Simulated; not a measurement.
# AgCl(001) slab, 2 layers: following an unstable mode

Which phase does AgCl(001) slab, 2 layers fall into along its unstable mode, and how much energy does it gain?

Method: DFT LDA, scalar-relativistic, plane waves, PAW; PAW set soft_1.

This is a report of a sequence of runs, with most program output left out.

### Step 1. Starting point

The cell holds 4 atoms: 2 Ag and 2 Cl. Cell: a = 3.502 Å, b = 3.502 Å, c = 31.139 Å, α = 90.0°, β = 90.0°, γ = 90.0°. Vacuum lies along c.

### Step 2. The dispersion

The cell comes from relaxations at this level that are not shown. Stability and thermal properties need the whole zone. Linear response on a 4×4×1 q mesh gives force constants as far as a supercell of that size would.

input.yaml

```yaml
crystal:
  lattice:
    - [2.4765125079, 2.4765125079, 0.0]
    - [-2.4765125079, 2.4765125079, 0.0]
    - [0.0, 0.0, 31.138867113]
  atoms:
    - { symbol: Ag, position: [0.0, 0.0, 0.22859081] }
    - { symbol: Ag, position: [0.5, 0.5, 0.2780107932] }
    - { symbol: Cl, position: [0.5, 0.5, 0.1943477876] }
    - { symbol: Cl, position: [0.0, 0.0, 0.3122538156] }
  periodic: [true, true, false]
kpoints:
  mp_grid: { grid: [8, 8, 1] }
hamiltonian:
  xc: lda
  pseudopotentials: { kind: paw, paw: { folder: soft_1 }, xc_functional: pbe }
scf:
  occupations: { method: fixed }
output:
  eigenvalues: true
phonons:
  method: dfpt
  dielectric: false
  qmesh: [4, 4, 1]
  temperatures: { t_max: 1000, t_step: 50 }
  qpath:
    path: [[0.0, 0.0, 0.0], [0.0, 0.5, 0.0], [0.5, 0.5, 0.0], [0.0, 0.0, 0.0]]
    npoints: 10
```

Started as:

```sh
$ dft run input.yaml --threads 8 --pin off --max-ram 16384MiB --backend cpu --events-out ev --progress --plain --runs-dir out
```

Elapsed: 6.1 min, on 8 threads of Arm Neoverse V1, shared host; peak memory 2.3 GiB; 46 min of CPU time.

Numbers from this step:

```yaml
gap_on_the_k_mesh: 1.384 eV
sum_rule_residual_before_enforcement: 1.44e-5 eV/Å²
lowest_frequency_on_the_path: -73.40 cm⁻¹
point_group: 4/mmm
highest_frequency_on_the_path_or_at_a_solved_wavevector: 212.3 cm⁻¹
area_per_atom: 3.067 Å²
highest_optical_mode_at_the_zone_centre_no_lo_to_term: 209.6 cm⁻¹
lowest_optical_zone_centre_mode: 39.77 cm⁻¹
lowest_mode_on_the_q_mesh_acoustic_modes_at_gamma_apart: -73.4 cm⁻¹
```

Frequencies (cm⁻¹) solved at each irreducible wavevector; negative means imaginary. Frequencies by wavevector, by row:

```csv
q in reciprocal lattice units,star,mode 1,mode 2,mode 3,mode 4,mode 10,mode 11,mode 12
0 0 0,1,0,0,0,39.8,134.9,194.8,209.6
0 0.25 0,4,-21.2,-20.6,19.7,51.5,181.5,201.5,208
0 -0.5 0,2,-73.4,-73.4,45.6,45.6,198,212.2,212.2
0.25 0.25 0,4,30,31.9,54.9,59.4,168.1,189.6,203.5
0.25 -0.5 0,4,40.1,40.1,49.2,49.2,186.2,202.4,202.4
-0.5 -0.5 0,1,35,35,56.7,56.7,175.5,195.6,195.6
```

Interpolated from a 4×4×1 q mesh, without the LO-TO term. Phonon branches along the path, in cm⁻¹:

```csv
point,branch 1,branch 2,branch 3,branch 4,branch 9,branch 10,branch 11,branch 12
Γ,0,0,0,40,135,135,195,210
halfway,-21,-21,20,52,168,182,202,208
X,-73,-73,46,46,198,198,212,212
halfway,40,40,49,49,186,186,202,202
M,35,35,57,57,176,176,196,196
halfway,30,32,55,59,165,168,190,204
Γ,0,0,0,40,135,135,195,210
```

Symmetry leaves 6 wavevectors to solve. The lowest mode among them, the acoustic zeros apart, lies at q = (0, -0.5, 0) and is imaginary, 73.4i cm⁻¹, so the energy falls along it.

### Step 3. The mode frozen in, largest atomic shift 0 Å

The mode followed lies at q = (0, -0.5, 0) with frequency 73.4i cm⁻¹ and is 2-fold degenerate, the softest among the wavevectors solved. At small amplitude the distorted cell has space group no. 14 by a symmetry search on the positions. The undistorted cell that holds it gives the zero of energy on the same k mesh.

System of this step: AgCl(001) slab, 2 layers. The cell holds 8 atoms: 4 Ag and 4 Cl. Cell: a = 3.502 Å, b = 7.005 Å, c = 31.139 Å, α = 90.0°, β = 90.0°, γ = 90.0°. It derives from AgCl. Vacuum lies along c.

input.yaml

```yaml
crystal:
  lattice:
    - [2.4765125079, 2.4765125079, 0.0]
    - [-4.9530250158, 4.9530250158, 0.0]
    - [0.0, 0.0, 31.138867113]
  atoms:
    - { symbol: Ag, position: [0.0, 0.0, 0.22859081] }
    - { symbol: Ag, position: [0.0, 0.5, 0.22859081] }
    - { symbol: Ag, position: [0.5, 0.25, 0.2780107932] }
    - { symbol: Ag, position: [0.5, 0.75, 0.2780107932] }
    - { symbol: Cl, position: [0.5, 0.25, 0.1943477876] }
    - { symbol: Cl, position: [0.5, 0.75, 0.1943477876] }
    - { symbol: Cl, position: [0.0, 0.5, 0.3122538156] }
    - { symbol: Cl, position: [0.0, 0.0, 0.3122538156] }
  periodic: [true, true, false]
kpoints:
  mp_grid: { grid: [6, 4, 1] }
hamiltonian:
  xc: lda
  pseudopotentials: { kind: paw, paw: { folder: soft_1 }, xc_functional: pbe }
scf:
  occupations: { method: gaussian, width: 0.02 }
output:
  forces: true
  stress: true
  eigenvalues: true
```

The job ended after 7.6 s (8 threads; peak memory 2.2 GiB).

Numbers from this step:

- energy from the undistorted cell: 0 meV/atom

### Step 4. The mode frozen in, largest atomic shift 0.32 Å

The atoms are moved along the unstable eigenvector, the largest shift by 0.32 Å, with the cell fixed.

input.yaml

```yaml
crystal:
  lattice:
    - [2.4765125079, 2.4765125079, 0.0]
    - [-4.9530250158, 4.9530250158, 0.0]
    - [0.0, 0.0, 31.138867113]
  atoms:
    - { symbol: Ag, position: [0.0091161807, 0.0, 0.22859081] }
    - { symbol: Ag, position: [-0.0091161807, 0.5, 0.22859081] }
    - { symbol: Ag, position: [0.5091161807, 0.25, 0.2780107932] }
    - { symbol: Ag, position: [0.4908838193, 0.75, 0.2780107932] }
    - { symbol: Cl, position: [0.4086319293, 0.25, 0.1943477876] }
    - { symbol: Cl, position: [0.5913680707, 0.75, 0.1943477876] }
    - { symbol: Cl, position: [0.0913680707, 0.5, 0.3122538156] }
    - { symbol: Cl, position: [-0.0913680707, 0.0, 0.3122538156] }
  periodic: [true, true, false]
kpoints:
  mp_grid: { grid: [6, 4, 1] }
hamiltonian:
  xc: lda
  pseudopotentials: { kind: paw, paw: { folder: soft_1 }, xc_functional: pbe }
scf:
  occupations: { method: gaussian, width: 0.02 }
output:
  forces: true
  stress: true
  eigenvalues: true
  write_density: true
  write_potential: true
  elf: true
  volumetric_format: npy
```

The job ended after 9.3 s (8 threads; peak memory 2.2 GiB; 70 s of CPU time).

A gap read on the k-mesh alone can miss the band edges.

Numbers from this step:

```
gap on the k-mesh                : 1.667 eV
energy from the undistorted cell : -7.262 meV/atom
```

The energy, extrapolated to zero smearing, is -7.26 meV/atom against the undistorted cell.

### Step 5. Energy along the mode, all amplitudes (two of the runs are shown above)

An imaginary frequency means negative curvature, so the energy should fall and then rise again as anharmonic terms take over.

Numbers from this step:

* depth at the lowest point sampled: 7.262 meV/atom
* largest atomic shift at that point: 0.32 Å

The energy from the parent by largest atomic shift:

```csv
largest atomic shift (Å),energy from the parent (meV/atom)
0.000,0
0.040,-0.288
0.080,-1.11
0.140,-3.09
0.220,-6.05
0.320,-7.26
0.450,2.14
0.600,38.4
```

Displacement at unit largest shift by atom:

```csv
atom,x (Å),y (Å),z (Å),size
Ag1,0.071,0.071,0.000,0.100
Ag2,-0.071,-0.071,0.000,0.100
Ag3,0.071,0.071,0.000,0.100
Ag4,-0.071,-0.071,0.000,0.100
Cl5,-0.707,-0.707,0.000,1.000
Cl6,0.707,0.707,0.000,1.000
Cl7,0.707,0.707,0.000,1.000
Cl8,-0.707,-0.707,0.000,1.000
```

The lowest of the steps tried is at 0.32 Å, 7.26 meV/atom below the parent; the bottom of the well need not coincide with a step.

### Step 6. Relaxing from the distorted cell

Starting from the lowest point found, all atoms and the cell are let go, so that strain and other modes of the same symmetry can join in.

Changes to input.yaml since step 4:

```diff
@@ -21,3 +21,3 @@
 scf:
-  occupations: { method: gaussian, width: 0.02 }
+  occupations: { method: fixed }
 output:
@@ -30 +30,6 @@
   volumetric_format: npy
+relax:
+  adjacent_minimum: "off"
+  f_tol: 0.002
+  max_steps: 120
+  cell: { stress_2d_tol: 0.005 }
```

Wall time 1.9 min (8 threads); peak memory 2.4 GiB; 15 min of CPU time.

The steps of the relaxation:

```csv
step,energy less that of the first step (eV),largest force component (eV/Å),volume (Å³)
1,0.0000,0.1349,763.91
2,-0.0234,0.0705,777.17
3,-0.0360,0.0632,784.16
4,-0.0983,0.1685,813.84
5,-0.1933,0.1875,848.20
6,-0.2151,0.1537,834.75
7,0.0330,0.4897,869.62
8,-0.2320,0.0163,844.79
9,-0.2322,0.0231,845.57
10,-0.2323,0.0086,846.95
11,-0.2324,0.0003,846.34
12*,-0.2361,0.0006,846.34
13,-0.2361,0.0001,846.55
14*,-0.2361,0.0001,846.55
```

Relaxation steps marked * repeat the geometry before them on a plane-wave basis chosen anew for their cell, so energy and pressure can jump there. Relaxation step 7 was tried and not accepted.

The run keeps the 4 symmetry operations that it works with, so distortions that break them were not tested.

```csv
cell as run,before,after,change
a (Å),3.502,3.794,+8.3 %
b (Å),7.005,7.166,+2.3 %
```

The atoms that moved most (Å, along periodic axes as changes of fractional coordinates times the final cell, across vacuum about the mean position):

```csv
atom,dx,dy,dz,length
Cl7,0.440,-0.182,-0.150,0.499
Cl8,0.182,-0.440,-0.150,0.499
Cl5,-0.440,0.182,0.150,0.499
Cl6,-0.182,0.440,0.150,0.499
Ag2,-0.380,-0.142,0.015,0.405
Ag1,0.142,0.380,0.015,0.405
Ag3,0.380,0.142,-0.015,0.405
Ag4,-0.142,-0.380,-0.015,0.405
```

This step gave:

```yaml
area_per_atom: 3.398 Å²
```

Electrostatic potential energy in the bc plane at fractional x = 0.106, with atoms of Ag and Cl within 0.2 Å of it. With pseudopotentials it is smooth inside the atoms' cores, unlike the true potential.

Values in eV, 13 rows by 16 columns, each cell a mean:
```
  0   0   0   0   0   0   0   0   0   0   0   0   0   0   0   0
  0   0   0   0   0   0   0   0   0   0   0   0   0   0   0   0
  0   0   0   0   0   0   0   0   0   0   0   0   0   0   0   0
  0   0   0   0   0   0   0   0   0   0   0   0   0   0   0   0
  0   0   0   0   0   0   0   0   0   0   0   0   0   0   0   0
  0   0   0   0   0   0   0   0   0   0   0   0   0   0   0   0
  0   0   0   0   0   0   0   0   0   0   0   0   0   0   0   0
  0   0   0   0   0   0   0   0   0   0   0   0   0   0   0   0
 -2  -1   0   0  -1  -5  -7  -7  -6  -3  -1  -1  -1  -1  -3  -3
 -9  -8  -6  -3  -3  -5  -8 -11 -11  -8  -6  -6  -5  -5  -8 -10
 -7  -7  -5  -3  -4  -5  -4  -5  -6  -5  -3  -1  -1  -2  -5  -7
  0   0   0   0   0   0   0   0   0   0   0   0   0   0   0   0
  0   0   0   0   0   0   0   0   0   0   0   0   0   0   0   0
```
Columns run along b (7.2 Å; values clipped at the 3rd and 97th percentile), rows up along c (31.1 Å). Atoms in or near the plane, at fractional coordinates: Ag at (0.02, 0.23), Cl at (0.44, 0.31).

Valence density in the bc plane at fractional x = 0.106, with atoms of Ag and Cl within 0.2 Å of it. It is the smooth field of the valence electrons, not physical close to the nuclei.

Ten steps, logarithmic in the rise over the least value, from '_' (0 e/Å³) to '@' (14 e/Å³), each cell a mean:
```
________________________________________
________________________________________
________________________________________
________________________________________
________________________________________
________________________________________
________________________________________
________________________________________
________________________________________
________________________________________
________________________________________
________________________________________
________________________________________
________________________________________
________________________________________
______________..::::..__________________
::..______..--++++++++--::........::----
====::........::------::::::::::....::--
@@@@##--::::::::::--====--....__..::++%%
::::......::::::........____________..::
________________________________________
________________________________________
________________________________________
________________________________________
```
Columns run along b (7.2 Å), rows up along c (31.1 Å). Atoms in or near the plane, at fractional coordinates: Ag at (0.02, 0.23), Cl at (0.44, 0.31).

ELF in the bc plane at fractional x = 0.106, with atoms of Ag and Cl within 0.2 Å of it. It is the smooth field of the valence electrons, not physical close to the nuclei.

Values, 13 rows by 16 columns, each cell a mean:
```
0.00 0.00 0.00 0.00 0.00 0.00 0.00 0.00 0.00 0.00 0.00 0.00 0.00 0.00 0.00 0.00
0.00 0.00 0.00 0.00 0.00 0.00 0.00 0.00 0.00 0.00 0.00 0.00 0.00 0.00 0.00 0.00
0.00 0.00 0.00 0.00 0.00 0.00 0.00 0.00 0.00 0.00 0.00 0.00 0.00 0.00 0.00 0.00
0.00 0.00 0.00 0.00 0.00 0.00 0.00 0.00 0.00 0.00 0.00 0.00 0.00 0.00 0.00 0.00
0.00 0.00 0.00 0.00 0.00 0.00 0.00 0.00 0.00 0.00 0.00 0.00 0.00 0.00 0.00 0.00
0.00 0.00 0.00 0.00 0.00 0.00 0.00 0.00 0.00 0.00 0.00 0.00 0.00 0.00 0.00 0.00
0.00 0.00 0.00 0.00 0.00 0.00 0.00 0.00 0.00 0.00 0.00 0.00 0.00 0.00 0.00 0.00
0.00 0.00 0.00 0.00 0.00 0.00 0.01 0.01 0.01 0.00 0.00 0.00 0.00 0.00 0.00 0.00
0.45 0.22 0.03 0.03 0.28 0.53 0.59 0.58 0.61 0.44 0.12 0.03 0.06 0.27 0.47 0.52
0.46 0.31 0.17 0.09 0.20 0.37 0.41 0.42 0.46 0.33 0.17 0.16 0.13 0.16 0.33 0.45
0.28 0.23 0.16 0.34 0.61 0.63 0.42 0.18 0.15 0.14 0.09 0.04 0.03 0.05 0.11 0.21
0.00 0.00 0.01 0.02 0.03 0.04 0.02 0.01 0.00 0.00 0.00 0.00 0.00 0.00 0.00 0.00
0.00 0.00 0.00 0.00 0.00 0.00 0.00 0.00 0.00 0.00 0.00 0.00 0.00 0.00 0.00 0.00
```
Columns run along b (7.2 Å), rows up along c (31.1 Å). Atoms in or near the plane, at fractional coordinates: Ag at (0.02, 0.23), Cl at (0.44, 0.31).

The distorted start has space group P2_1/c; the relaxation ends in P2_1/c.

### Step 7. The new phase in its own primitive cell

The relaxed structure is symmetrised, reduced to its primitive cell and relaxed tightly, as its phonons need.

input.yaml

```yaml
crystal:
  lattice:
    - [2.6826082872, 2.6826082872, 0.0]
    - [-5.0671334604, 5.0671334604, 0.0]
    - [0.0, 0.0, 31.138867113]
  atoms:
    - { symbol: Ag, position: [0.106264148, 0.0234657003, 0.2290826366] }
    - { symbol: Ag, position: [-0.106264148, 0.5234657003, 0.2290826366] }
    - { symbol: Ag, position: [0.606264148, 0.2265342997, 0.2775189666] }
    - { symbol: Ag, position: [0.393735852, 0.7265342997, 0.2775189666] }
    - { symbol: Cl, position: [0.3606498236, 0.3113387778, 0.1991723831] }
    - { symbol: Cl, position: [0.6393501764, 0.8113387778, 0.1991723831] }
    - { symbol: Cl, position: [0.1393501764, 0.4386612222, 0.3074292201] }
    - { symbol: Cl, position: [-0.1393501764, -0.0613387778, 0.3074292201] }
  periodic: [true, true, false]
kpoints:
  mp_grid: { grid: [6, 4, 1] }
hamiltonian:
  xc: lda
  pseudopotentials: { kind: paw, paw: { folder: soft_1 }, xc_functional: pbe }
scf:
  occupations: { method: fixed }
output:
  forces: true
  stress: true
  eigenvalues: true
relax:
  adjacent_minimum: "off"
  f_tol: 0.001
  max_steps: 60
  cell: { stress_2d_tol: 0.002 }
```

The job ended after 35 s (8 threads; peak memory 2.4 GiB; 4.6 min of CPU time).

Little changed from the start: no atom moved by 0.005 Å and no cell edge by 0.1 %.

This step gave:

```yaml
gap_on_the_k_mesh: 1.668 eV
direct_gap_on_mesh: 1.668 eV
area_per_atom: 3.399 Å²
```

The largest force component left is 0.24 meV/Å, within the tolerances set.

### Step 8. Modes of the new phase, k-mesh 6×4×1

A relaxed structure may still be a saddle point, so its zone-centre modes are computed. The response to a homogeneous field gives the Born charges and the dielectric tensor.

input.yaml

```yaml
crystal:
  lattice:
    - [2.6835720049, 2.6835720049, 0.0]
    - [-5.0661185101, 5.0661185101, 0.0]
    - [0.0, 0.0, 31.138867113]
  atoms:
    - { symbol: Ag, position: [0.1062431911, 0.0234690764, 0.2290836681] }
    - { symbol: Ag, position: [-0.1062431911, 0.5234690764, 0.2290836681] }
    - { symbol: Ag, position: [0.6062431911, 0.2265309236, 0.2775179351] }
    - { symbol: Ag, position: [0.3937568089, 0.7265309236, 0.2775179351] }
    - { symbol: Cl, position: [0.3606572369, 0.3113772733, 0.1991807103] }
    - { symbol: Cl, position: [0.6393427631, 0.8113772733, 0.1991807103] }
    - { symbol: Cl, position: [0.1393427631, 0.4386227267, 0.3074208929] }
    - { symbol: Cl, position: [-0.1393427631, -0.0613772733, 0.3074208929] }
  periodic: [true, true, false]
kpoints:
  mp_grid: { grid: [6, 4, 1] }
hamiltonian:
  xc: lda
  pseudopotentials: { kind: paw, paw: { folder: soft_1 }, xc_functional: pbe }
scf:
  occupations: { method: fixed }
output:
  eigenvalues: true
phonons:
  method: dfpt
  dielectric: true
```

The job ended after 6.4 min (8 threads; peak memory 8 GiB).

Numbers from this step:

```yaml
sum_rule_residual_before_enforcement: 2.76e-5 eV/Å²
miss_of_the_charge_sum_rule: 0.009295 e
estimated_error_of_the_dielectric_tensor: 0.003777
estimated_error_of_the_born_charges: 0.02370 e
point_group: 2/m
highest_optical_mode_at_the_zone_centre_no_lo_to_term: 245.7 cm⁻¹
lowest_optical_zone_centre_mode: 24.31 cm⁻¹
largest_born_charge_third_of_the_trace: -0.8980 e
```

Without the LO-TO term. Patterns of degenerate modes are one choice out of their space. Modes at Γ, with each element's share of the kinetic energy:

```csv
mode,frequency (cm⁻¹),symmetry,Ag %,Cl %
1,0.0,acoustic,75,25
2,0.0,acoustic,75,25
3,0.0,acoustic,75,25
4,24.3,Bg,96,4
5,37.4,Au,90,10
6,51.5,Ag,76,24
7,71.6,Bu,77,23
8,76.2,Au,62,38
9,76.8,Bg,57,43
10,78.5,Ag,80,20
11,82.3,Bg,69,31
12,90.9,Ag,96,4
13,129.8,Bu,16,84
14,133.8,Bg,41,59
15,139.8,Au,28,72
16,141.4,Ag,11,89
17,168.6,Bu,19,81
18,186.6,Au,37,63
19,197.0,Ag,2,98
20,204.1,Ag,36,64
21,209.6,Bg,10,90
22,214.4,Bu,37,63
23,241.5,Bg,27,73
24,245.7,Au,9,91
```

Displacements in mode 4 (24.3 cm⁻¹), the largest set to 1:
```
Ag1 -0.38  0.30  1.00
Ag2  0.30 -0.38 -1.00
Ag3 -0.30  0.38  1.00
Ag4  0.38 -0.30 -1.00
Cl5  0.27 -0.13 -0.22
Cl6 -0.13  0.27  0.22
Cl7 -0.27  0.13  0.22
Cl8  0.13 -0.27 -0.22
```

Displacements in mode 18 (186.6 cm⁻¹), the largest set to 1:
```
Ag1  0.18 -0.49 -0.20
Ag2 -0.49  0.18  0.20
Ag3 -0.49  0.18  0.20
Ag4  0.18 -0.49 -0.20
Cl5  1.00 -0.06 -0.80
Cl6 -0.06  1.00  0.80
Cl7  1.00 -0.06 -0.80
Cl8 -0.06  1.00  0.80
```

High-frequency dielectric tensor, averaged over the cell of height 31.1 Å or as lengthened by the program, vacuum included. Tensor:

```csv
,x,y,z
x,1.854,-0.014,0.003
y,-0.014,1.854,-0.003
z,0.003,-0.003,1.149
```

Born charge (rows field, columns displacement) (e), principal values of the symmetric part by kind of site:

```csv
atom,atoms with these values,low,middle,high,mean
Ag1,4,0.20,1.12,1.38,0.90
Cl5,4,-1.30,-1.19,-0.20,-0.90
```

In full for Ag1:

```
 1.11  0.03 -0.12
-0.06  1.37 -0.15
-0.01 -0.03  0.21
```

Transverse modes. Lines of the infrared spectrum (strongest = 100):

```csv
position (cm⁻¹),relative intensity
24,0.0
37,7.8
52,0.0
72,7.4
76,0.4
77,0.0
78,0.0
82,0.0
91,0.0
130,48
134,0.0
140,100
141,0.0
169,8.9
186,30
197,0.0
204,0.0
210,0.0
214,94
242,0.0
246,9.3
```

Before it was imposed, the acoustic sum rule was missed by 2.8e-5 eV/Å² and the charge sum rule by 0.0093 e. Small misses are needed for a sound result but don't prove that mesh and cutoff are converged. The lowest optical mode is real, 24.3 cm⁻¹.

### Step 9. What came out

```json
{"unstable mode of the parent": "q = (0, -0.5, 0), 73i cm⁻¹", "depth at the lowest point sampled": "7.26 meV/atom", "largest atomic shift at that point": "0.32 Å", "space group reached (within 0.01 Å)": "P2_1/c", "energy gained over the parent (first relaxation, on the mesh of the frozen mode)": "36.8 meV/atom", "area per atom, phase reached": "3.40 Å²", "gap on the k-mesh, phase reached": "1.67 eV", "lowest optical zone-centre mode, phase reached": "24.3 cm⁻¹", "highest optical mode at the zone centre (no LO-TO term), phase reached": "246 cm⁻¹"}
```

In words: Along this mode the structure falls into P2_1/c, 36.8 meV/atom below the parent. At the parent's cell the well is 7.262 meV/atom deep on the steps tried, with its lowest point at a shift of 0.32 Å. Relaxing atoms and cell changes the gain by +29.51 meV/atom against the lowest step (energies at zero smearing). Most of the total comes from this relaxation. The new phase has no imaginary mode at the zone centre of its cell; other wavevectors were not checked. Of the 3 patterns followed to their end from this parent, this one reaches the lowest energy. Each path keeps the symmetry of its pattern, so a lower phase may lie along a pattern not tried. In a sheet or slab the interpolated bending branch near Γ is rough, since the rotational sum rule isn't imposed. The interpolation holds no dipole term, so the longitudinal optical branches lack the steep rise from Γ that a polar sheet shows. Dielectric tensors refer to the cell with its vacuum. The PAW files were made for PBE and serve the other functionals too. The starting cell was built on a prototype and not taken from a measurement.

[Logs are printed without paths, hosts, clocks, repeated set-up lines and the standing remarks that a program may print on its own settings, such as how far it seeks lower states.]

[Hosts, paths, dates, database ids (printed as entryN), source tags and the programs' standing remarks are cut or masked in the printed files.]
